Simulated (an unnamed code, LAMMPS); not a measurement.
# A ladder of settings on amorphous Hg32S25Se7 (64 atoms), part 2 of 3

Aim: see how far forces, energy and pressure of amorphous Hg32S25Se7 (64 atoms) move when the settings change, and what each change costs. A setting counts as converged where the r.m.s. difference of forces stays under 1 % of the r.m.s. force.

unnamed code; Kohn-Sham DFT, PBE, PAW (set soft_2, large core), plane waves.

The cell: 32 Hg, 25 S and 7 Se. The quench rate of 5 K/ps is orders of magnitude faster than experiment. The starting topology of bonds comes from the classical model. The Brillouin zone is sampled at Γ only, in a cell whose shortest periodic width is 12 Å. Spin–orbit coupling is left out.

So far. Step 4 (Small-core PAW): Forces differ from the reference by 1.3 meV/Å r.m.s., 0.27 % of their size.

### 5. Cutoff 600 eV

The basis is enlarged, to see how much basis error the reference still holds. It goes from 420 to 600 eV.

This step: Kohn-Sham DFT, PBE, PAW (set soft_2, large core), plane waves (unnamed code).

The input, input.yaml:

```yaml
crystal:
  lattice:
    - [12.0967, 0.0, 0.0]
    - [0.0, 12.0967, 0.0]
    - [0.0, 0.0, 12.0967]
  atoms:
    [... the 64 atom lines of step 3 ...]
kpoints:
  mp_grid: { grid: [1, 1, 1] }
hamiltonian:
  xc: pbe
  pseudopotentials: { kind: paw, core: large }
scf:
  occupations: { method: gaussian, width: 0.05 }
output:
  forces: true
  stress: true
  populations: true
  dos:
    method: { smearing: { sigma: 0.08 } }
    de: 0.1
    projected: { site_lists: { Hg: [Hg], S: [S], Se: [Se] } }
  eigenvalues: true
basis:
  ecutwfc: "600 eV"
```

Launch:

```console
$ dft run input.yaml --threads 4 --pin off --max-ram 8192MiB --backend cpu --events-out ev --progress --plain --runs-dir out
```

Numbers of over 12 decimals in the logs are rounded to 6 here.

What it wrote:

```text
[...]
Crystal: 64 atoms, lattice volume = 1770.112 Å³
Basis set: ecut = 600 eV, 58893 PW (Γ), exchange–correlation on 200×200×200 points (8 copies of the dense FFT grid, shifted against one another)
Bands: 352, of which v1, the nominal top of the filled ones, is band 288 counted from 1 (287 counted from 0)
Symmetry: 1 space group operations
[...]
k-points: 1
[...]
SCF iter   1: F=—  HF=-392873.657353 eV  |F-HF|=—  |Δ(HF+E_count)|=         —  Δρ=2.19e-2  dr2=1.43e1  ethr=3.10e-3  ⟨swp⟩=8.0  Hψ=1690  notcnv=0  defer=7
[...]
SCF iter  13: F=—  HF=-392870.750425 eV  |F-HF|=—  |Δ(HF+E_count)|=   3.24e-8  Δρ=2.07e-6  dr2=1.97e-7  ethr=1.08e-10  ⟨swp⟩=2.0  Hψ=533  notcnv=0  defer=56
SCF iter  14: F=-392870.750425 eV  HF=-392870.750425 eV  |F-HF|=4.98e-8  |Δ(HF+E_count)|=   1.97e-8  Δρ=1.19e-6  dr2=6.10e-8  ethr=1.74e-11  ⟨swp⟩=13.0  Hψ=1995  notcnv=0
SCF 1 converged in 14 iterations: F = -392870.750425 eV  dr2 = 6.10e-8
[...]
SCF converged after 14 iterations
Free energy (F): -392870.750425 eV
[...]
Internal energy: -392870.718302 eV  (E = F + TS)
E sigma→0 (E₀):  -392870.734364 eV
Entropy (-TS):   -0.032123 eV (-0.502 meV/atom)
Fermi energy:    6.164009 eV
[...]
Σ components = -392870.750425   (vs F -392870.750425, Δ=0.00e0)
--- Forces (eV/Å), atoms counted from 1 ---
  atom   1  Hg    -0.74456199    -0.33843890     0.07907848
  atom   2  Hg     0.23332404    -0.45772659     0.85804092
  atom   3  Hg    -0.59358223    -0.30970475    -0.26939525
  atom   4  Hg     0.27588248    -0.37175110    -0.62382566
[...]
atom  64  Se    -0.53186650    -0.51623586    -0.48665794
  max |Σ_I F_I| component: 2.66e-5 eV/Å
--- Stress (GPa, compression-positive) ---
        1.625173      -0.160940      -0.030696
       -0.160940       1.540799       0.114975
       -0.030696       0.114975       0.958557
  P = ⅓ Tr σ = 1.3748 GPa (13.748 kbar)
--- Band table (eV) ---
[...]
--- Löwdin populations: 64 sites ---
  site symbol       q [e]
     0     Hg     11.0770
     1     Hg     11.0666
     2     Hg     10.9801
[...]
63     Se      6.8711
  spilling = 0.010787 (of n_electrons = 576.000000)
```

The job ended after 39 s (4 threads of AMD EPYC 7R13 (Zen 3), shared host; peak memory 3.4 GiB).

Forces differ from the reference by 0.29 meV/Å r.m.s., 0.059 % of their size, well within a tolerance of 1 %; the energy by -1.1 meV/atom.

### 6. R2SCAN+rVV10 (small core, 500 eV)

The model changes to r2SCAN+rVV10: the semilocal functional is swapped along with the treatment of dispersion, so the differences belong to both. Besides, the potentials change from large to small cores and the cutoff goes from 420 to 500 eV.

This step: Kohn-Sham DFT, r2SCAN+rVV10, PAW (set soft_2), plane waves (unnamed code).

input.yaml, the sections that differ from step 5:

```yaml
hamiltonian:
  xc: r2scan
  dispersion: rvv10
output:
  forces: true
  stress: true
  populations: intrinsic
  dos:
    method: { smearing: { sigma: 0.15 } }
    de: 0.1
    projected: { site_lists: { Hg: [Hg], S: [S], Se: [Se] } }
  eigenvalues: true
# crystal, kpoints, scf: as in step 5
# basis: removed
```

What it wrote:

```text
[...]
Crystal: 64 atoms, lattice volume = 1770.112 Å³
Basis set: ecut = 500 eV, 45025 PW (Γ), exchange–correlation on 400×400×400 points (64 copies of the dense FFT grid, shifted against one another)
Bands: 542, of which v1, the nominal top of the filled ones, is band 451 counted from 1 (450 counted from 0)
Symmetry: 1 space group operations
[...]
k-points: 1
[... 4 lines on functional and potentials left out ...]
rVV10 density: all electrons in the spheres
[...]
SCF iter   1: F=—  HF=-503346.261781 eV  |F-HF|=—  |Δ(HF+E_count)|=         —  Δρ=8.71e-3  dr2=2.30e0  dr2_τ=6.74e-1  ethr=1.77e-3  ⟨swp⟩=6.0  Hψ=1924  notcnv=0  defer=25
[...]
SCF iter  12: F=—  HF=-503346.367474 eV  |F-HF|=—  |Δ(HF+E_count)|=   7.50e-8  Δρ=2.23e-6  dr2=2.18e-7  dr2_τ=4.04e-9  ethr=8.56e-11  ⟨swp⟩=2.0  Hψ=743  notcnv=0  defer=83
SCF iter  13: F=-503346.367474 eV  HF=-503346.367474 eV  |F-HF|=5.16e-8  |Δ(HF+E_count)|=   1.93e-8  Δρ=1.25e-6  dr2=6.53e-8  dr2_τ=9.37e-10  ethr=1.11e-11  ⟨swp⟩=10.0  Hψ=2287  notcnv=0
SCF 1 converged in 13 iterations: F = -503346.367474 eV  dr2 = 6.53e-8
[...]
SCF converged after 13 iterations
Free energy (F): -503346.367474 eV
[...]
Internal energy: -503346.333819 eV  (E = F + TS)
E sigma→0 (E₀):  -503346.350646 eV
Entropy (-TS):   -0.033655 eV (-0.526 meV/atom)
Fermi energy:    7.576255 eV
[...]
Σ components = -503346.367474   (vs F -503346.367474, Δ=0.00e0)
--- Forces (eV/Å), atoms counted from 1 ---
  atom   1  Hg    -0.79066001    -0.33198261     0.03595514
  atom   2  Hg     0.18025640    -0.51609450     0.88631022
  atom   3  Hg    -0.64706950    -0.32925898    -0.29628585
  atom   4  Hg     0.26985634    -0.41223443    -0.64744920
[...]
atom  64  Se    -0.58630990    -0.53423109    -0.50335911
  max |Σ_I F_I| component: 3.09e-5 eV/Å
--- Stress (GPa, compression-positive) ---
       -0.863847      -0.133696      -0.003849
       -0.133696      -0.960153       0.131376
       -0.003849       0.131376      -1.561201
  P = ⅓ Tr σ = -1.1284 GPa (-11.284 kbar)
--- Band table (eV) ---
[...]
--- intrinsic populations: 64 sites ---
  site symbol       q [e]
     0     Hg     19.1016
     1     Hg     19.0773
     2     Hg     18.9920
[...]
63     Se     17.0679
  spilling = -0.000000 (of n_electrons = 902.000000)
```

It took 3.3 min on 4 threads; peak memory 6.6 GiB; 13 min of CPU time.

Keys that differ from the reference: hamiltonian.dispersion = "rvv10", hamiltonian.pseudopotentials.core removed, hamiltonian.pseudopotentials.kind removed and hamiltonian.xc = "r2scan".

Forces differ from the reference by 74 meV/Å r.m.s., 15 % of their size; the pressure by -2.5 GPa. It took 3.3 min and 13 cycles; the reference's time can't be set against it, since the two runs asked for unlike analyses.

### 7. Support functions medium

With localised support functions most steps grow linearly with size, though the diagonalisation grows faster unless the density matrix is cut; this run measures error and cost at this size.

This step: Kohn-Sham DFT, PBE, PAW (set soft_2, large core), localised support functions (medium) (unnamed code).

input.yaml, the sections that differ from step 6:

```yaml
hamiltonian:
  xc: pbe
  pseudopotentials: { kind: paw, core: large }
scf:
  occupations: { method: gaussian, width: 0.05 }
  eigensolver: { kind: { support_functions: { accuracy: medium } } }
  max_iter: 150
output:
  forces: true
  stress: true
  populations: true
  dos:
    method: { smearing: { sigma: 0.15 } }
    de: 0.1
    projected: { site_lists: { Hg: [Hg], S: [S], Se: [Se] } }
# crystal, kpoints: as in step 6
```

What it wrote:

```text
Warning: scf.eigensolver.kind.support_functions: disabling space-group detection — the functions' gradient is summed over unrotated k-points, so no spatial operation reduces the k-mesh or symmetrises the density; time reversal is kept, so that k and −k are solved as one point where they differ and the mesh holds both, and exact exchange and, on two spinor components, a DFT+U term hold to it where the run has them: [...]
settings of this run that can trade accuracy for cost: scf.eigensolver.kind.support_functions [...]
[...]
Crystal: 64 atoms, lattice volume = 1770.112 Å³
Basis set: ecut = 420 eV, 34505 PW (Γ), exchange–correlation on 162×162×162 points (8 copies of the dense FFT grid, shifted against one another)
Bands: 346, of which v1, the nominal top of the filled ones, is band 288 counted from 1 (287 counted from 0)
Symmetry: 1 space group operations
k-points: 1
[...]
SCF iter   1: F=—  HF=-392798.894487 eV  |F-HF|=—  |Δ(HF+E_count)|=         —  Δρ=4.08e-2  dr2=6.07e1  ethr=1.00e-1
[...]
SCF iter  18: F=—  HF=-392870.716225 eV  |F-HF|=—  |Δ(HF+E_count)|=   2.55e-3  Δρ=8.54e-6  dr2=3.78e-6  ethr=2.49e-9  κ⁻¹=1.5e-3(r=7)
SCF iter  19: F=-392870.718494 eV  HF=-392870.718494 eV  |F-HF|=4.77e-7  |Δ(HF+E_count)|=   2.27e-3  Δρ=4.94e-6  dr2=1.17e-6  ethr=6.56e-10
SCF 1 converged in 19 iterations: F = -392870.776651 eV  dr2 = 1.17e-6
[...]
output.dos: on the support functions the solved levels are converged up to 3.497 eV from the Fermi level, so that the curves end at 2.608 eV, below the run's highest bands: a larger scf.n_extra_bands or scf.max_iter (beside forces or a stress its default or more) can extend them
SCF converged after 19 iterations
Stability not checked: this state was not tested for a lower state beside it, because the mixer in use, unlike msr1, does not test its closes by its own steps (another_mixer; see scf.mixing.algorithm and scf.lower_state_search)
Free energy (F): -392870.776651 eV
[...]
Internal energy: -392870.745003 eV  (E = F + TS)
E sigma→0 (E₀):  -392870.760827 eV
Entropy (-TS):   -0.031648 eV (-0.495 meV/atom)
Fermi energy:    6.164614 eV
[...]
Σ components = -392870.776651   (vs F -392870.776651, Δ=0.00e0)
--- Forces (eV/Å), atoms counted from 1 ---
  atom   1  Hg    -0.74479834    -0.33861557     0.07817617
  atom   2  Hg     0.23260227    -0.45828354     0.85736081
  atom   3  Hg    -0.59500086    -0.30909524    -0.26894499
  atom   4  Hg     0.27532932    -0.37211956    -0.62365095
[...]
atom  64  Se    -0.53112907    -0.51566052    -0.48546075
  max |Σ_I F_I| component: 3.22e-3 eV/Å
--- Stress (GPa, compression-positive) ---
        1.636548      -0.160875      -0.030416
       -0.160875       1.552469       0.115252
       -0.030416       0.115252       0.970448
  P = ⅓ Tr σ = 1.3865 GPa (13.865 kbar)
--- Band table (eV) ---
[...]
guard bands above this table: 22 of the run's 346 bands (output.publish_guard_bands: true publishes all)
--- Löwdin populations: 64 sites ---
  site symbol       q [e]
     0     Hg     11.0771
     1     Hg     11.0667
     2     Hg     10.9801
[...]
63     Se      6.8712
  spilling = 0.010778 (of n_electrons = 576.000000)
[...]
```

It took 2.5 min on 4 threads; peak memory 3.2 GiB.

The program notes that the band table was not solved further than the SCF left it and it switched symmetry off.

Keys that differ from the reference: support_functions.accuracy = "medium" and scf.max_iter = 150.

Forces differ from the reference by 0.86 meV/Å r.m.s., 0.18 % of their size, well within a tolerance of 1 %; the energy by -1.5 meV/atom. It took 2.5 min and 19 cycles; the reference's time can't be set against it, since the two runs asked for unlike analyses.

### 8. Functional BLYP

BLYP pairs Becke exchange with LYP correlation, a common choice for molecules and liquids; it tends to underbind solids.

This step: Kohn-Sham DFT, BLYP, PAW (set soft_2, large core), plane waves (unnamed code).

input.yaml, the sections that differ from step 7:

```yaml
hamiltonian:
  xc: blyp
  pseudopotentials: { kind: paw, core: large }
scf:
  occupations: { method: gaussian, width: 0.05 }
output:
  forces: true
  stress: true
  populations: intrinsic
  dos:
    method: { smearing: { sigma: 0.15 } }
    de: 0.1
    projected: { site_lists: { Hg: [Hg], S: [S], Se: [Se] } }
  eigenvalues: true
# crystal, kpoints: as in step 7
```

What it wrote:

```text
[...]
Crystal: 64 atoms, lattice volume = 1770.112 Å³
Basis set: ecut = 420 eV, 34505 PW (Γ), exchange–correlation on 162×162×162 points (8 copies of the dense FFT grid, shifted against one another)
Bands: 352, of which v1, the nominal top of the filled ones, is band 288 counted from 1 (287 counted from 0)
Symmetry: 1 space group operations
[...]
k-points: 1
[...]
SCF iter   1: F=—  HF=-393942.727550 eV  |F-HF|=—  |Δ(HF+E_count)|=         —  Δρ=2.24e-2  dr2=1.70e1  ethr=3.10e-3  ⟨swp⟩=9.0  Hψ=1718  notcnv=0  defer=19
[...]
SCF iter  13: F=—  HF=-393938.813680 eV  |F-HF|=—  |Δ(HF+E_count)|=   8.66e-8  Δρ=1.83e-6  dr2=1.34e-7  ethr=1.03e-10  ⟨swp⟩=2.0  Hψ=392  notcnv=0  defer=56
SCF iter  14: F=-393938.813680 eV  HF=-393938.813680 eV  |F-HF|=4.57e-8  |Δ(HF+E_count)|=   2.33e-9  Δρ=1.12e-6  dr2=5.32e-8  ethr=1.74e-11  ⟨swp⟩=13.0  Hψ=1997  notcnv=0
SCF 1 converged in 14 iterations: F = -393938.813680 eV  dr2 = 5.32e-8
[...]
SCF converged after 14 iterations
Free energy (F): -393938.813680 eV
[...]
Internal energy: -393938.782767 eV  (E = F + TS)
E sigma→0 (E₀):  -393938.798223 eV
Entropy (-TS):   -0.030914 eV (-0.483 meV/atom)
Fermi energy:    6.510333 eV
[...]
Σ components = -393938.813680   (vs F -393938.813680, Δ=0.00e0)
--- Forces (eV/Å), atoms counted from 1 ---
  atom   1  Hg    -0.65671528    -0.38735374     0.27667495
  atom   2  Hg     0.40038710    -0.39447093     0.88698109
  atom   3  Hg    -0.40539141    -0.36563608    -0.31793019
  atom   4  Hg     0.38986692    -0.41288292    -0.65066741
[...]
atom  64  Se    -0.59040913    -0.60804203    -0.54390303
  max |Σ_I F_I| component: 1.09e-5 eV/Å
--- Stress (GPa, compression-positive) ---
        5.202285      -0.205547      -0.076582
       -0.205547       5.125718       0.102160
       -0.076582       0.102160       4.533452
  P = ⅓ Tr σ = 4.9538 GPa (49.538 kbar)
--- Band table (eV) ---
[...]
--- intrinsic populations: 64 sites ---
  site symbol       q [e]
     0     Hg     11.1305
     1     Hg     11.1136
     2     Hg     11.0262
[...]
63     Se      7.0372
  spilling = 0.000000 (of n_electrons = 576.000000)
```

Elapsed: 25 s, on 4 threads; peak memory 2.1 GiB.

Forces differ from the reference by 96 meV/Å r.m.s., 20 % of their size; the pressure by +3.6 GPa.

### 9. Support functions high

The cell is solved in localised support functions.

This step: Kohn-Sham DFT, PBE, PAW (set soft_2, large core), localised support functions (high) (unnamed code).

input.yaml, the sections that differ from step 8:

```yaml
hamiltonian:
  xc: pbe
  pseudopotentials: { kind: paw, core: large }
scf:
  occupations: { method: gaussian, width: 0.05 }
  eigensolver: { kind: { support_functions: { accuracy: high } } }
  max_iter: 150
output:
  forces: true
  stress: true
  populations: true
  dos:
    method: { smearing: { sigma: 0.08 } }
    de: 0.1
    projected: { site_lists: { Hg: [Hg], S: [S], Se: [Se] } }
# crystal, kpoints: as in step 8
```

What it wrote:

```text
Warning: scf.eigensolver.kind.support_functions: disabling space-group detection — the functions' gradient is summed over unrotated k-points, so no spatial operation reduces the k-mesh or symmetrises the density; time reversal is kept, so that k and −k are solved as one point where they differ and the mesh holds both, and exact exchange and, on two spinor components, a DFT+U term hold to it where the run has them: [...]
settings of this run that can trade accuracy for cost: scf.eigensolver.kind.support_functions [...]
Engine: dft, x86_64-unknown-linux-gnu
Pseudopotentials: kind: paw
Pseudopotential: Hg, paw, valence charge 12, recommended cutoff 420 eV (normal), Hg.paw#standard-large-core
Pseudopotential: S, paw, valence charge 6, recommended cutoff 420 eV (normal), S.paw
Pseudopotential: Se, paw, valence charge 6, recommended cutoff 420 eV (normal), Se.paw#standard-large-core
Functional definition: PBE
  parameter kappa = 0.804
  parameter beta = 0.066725
  exchange = pbe_x(kappa = kappa, mu = beta*pi^2/3)
  correlation = pbe_c(beta = beta)
Error: memory limit exceeded: the `scf loop` phase needs 12.15 GiB against the run's memory maximum of 8.00 GiB; largest carriers: support functions 8.86 GiB, kept support functions 1.50 GiB, density mixer 0.58 GiB, unmodelled-tail allowance 0.36 GiB, ion tables 0.35 GiB; [...]
with nothing else changed it takes a maximum of at least 12.15 GiB, with nothing to spare, and 13.37 GiB leaves up to a tenth: --max-ram 13.37GiB where that set the maximum, else more of the term that did, and with no share typed, where 13.37 GiB is over 0.88 of the host's memory or its container's limit, [...]
```

It took 2.7 s on 4 threads; peak memory 0.51 GiB.

The run ended with an error.

The program's message: “Error: memory limit exceeded: the `scf loop` phase needs 12.15 GiB against the run's memory maximum of 8.00 GiB; largest carriers: support functions 8.86 GiB, kept support functions 1.50 GiB, density …”

The refusal is over memory: the job needs 12.15 GiB where 8.00 GiB were allowed.

### 10. Support functions high

After the refusal for memory the run is tried again with basis.xc_grid typed, in the hope of saving memory. Against the reference, the basis becomes support functions and the exchange-correlation grid changes.

Edit input.yaml of step 9 so:

```diff
@@ -24 +24,3 @@
     projected: { site_lists: { Hg: [Hg], S: [S], Se: [Se] } }
+basis:
+  xc_grid: 1
```

What it wrote:

```text
Warning: scf.eigensolver.kind.support_functions: disabling space-group detection — the functions' gradient is summed over unrotated k-points, so no spatial operation reduces the k-mesh or symmetrises the density; time reversal is kept, so that k and −k are solved as one point where they differ and the mesh holds both, and exact exchange and, on two spinor components, a DFT+U term hold to it where the run has them: [...]
Warning: support functions under the default level of basis.xc_grid: at basis.xc_grid: 1 exchange and correlation are summed on fewer points, where forces can miss the bounds of the functions' level; take no difference of energies between a run at 1 and one at another level, and run at basis.xc_grid: [...]
settings of this run that can trade accuracy for cost: scf.eigensolver.kind.support_functions [...]
Engine: dft, x86_64-unknown-linux-gnu
Pseudopotentials: kind: paw
Pseudopotential: Hg, paw, valence charge 12, recommended cutoff 420 eV (normal), Hg.paw#standard-large-core
Pseudopotential: S, paw, valence charge 6, recommended cutoff 420 eV (normal), S.paw
Pseudopotential: Se, paw, valence charge 6, recommended cutoff 420 eV (normal), Se.paw#standard-large-core
Functional definition: PBE
  parameter kappa = 0.804
  parameter beta = 0.066725
  exchange = pbe_x(kappa = kappa, mu = beta*pi^2/3)
  correlation = pbe_c(beta = beta)
Error: memory limit exceeded: the `scf loop` phase needs 12.11 GiB against the run's memory maximum of 8.00 GiB; largest carriers: support functions 8.86 GiB, kept support functions 1.50 GiB, density mixer 0.58 GiB, unmodelled-tail allowance 0.36 GiB, iteration grids 0.32 GiB; [...]
with nothing else changed it takes a maximum of at least 12.11 GiB, with nothing to spare, and 13.32 GiB leaves up to a tenth: --max-ram 13.32GiB where that set the maximum, else more of the term that did, and with no share typed, where 13.32 GiB is over 0.88 of the host's memory or its container's limit, [...]
```

Run time: 2.7 s. Hardware: 4 threads; peak memory 0.51 GiB.

The run ended with an error.

The program's message: “Error: memory limit exceeded: the `scf loop` phase needs 12.11 GiB against the run's memory maximum of 8.00 GiB; largest carriers: support functions 8.86 GiB, kept support functions 1.50 GiB, density …”

The refusal is over memory: the job needs 12.11 GiB where 8.00 GiB were allowed.

[end of part 2 of 3]

[Logs are printed without paths, hosts, clocks, repeated set-up lines and the standing remarks that a program may print on its own settings, such as how far it seeks lower states.]

[Hosts, paths, dates, database ids (printed as entryN), source tags and the programs' standing remarks are cut or masked in the printed files.]
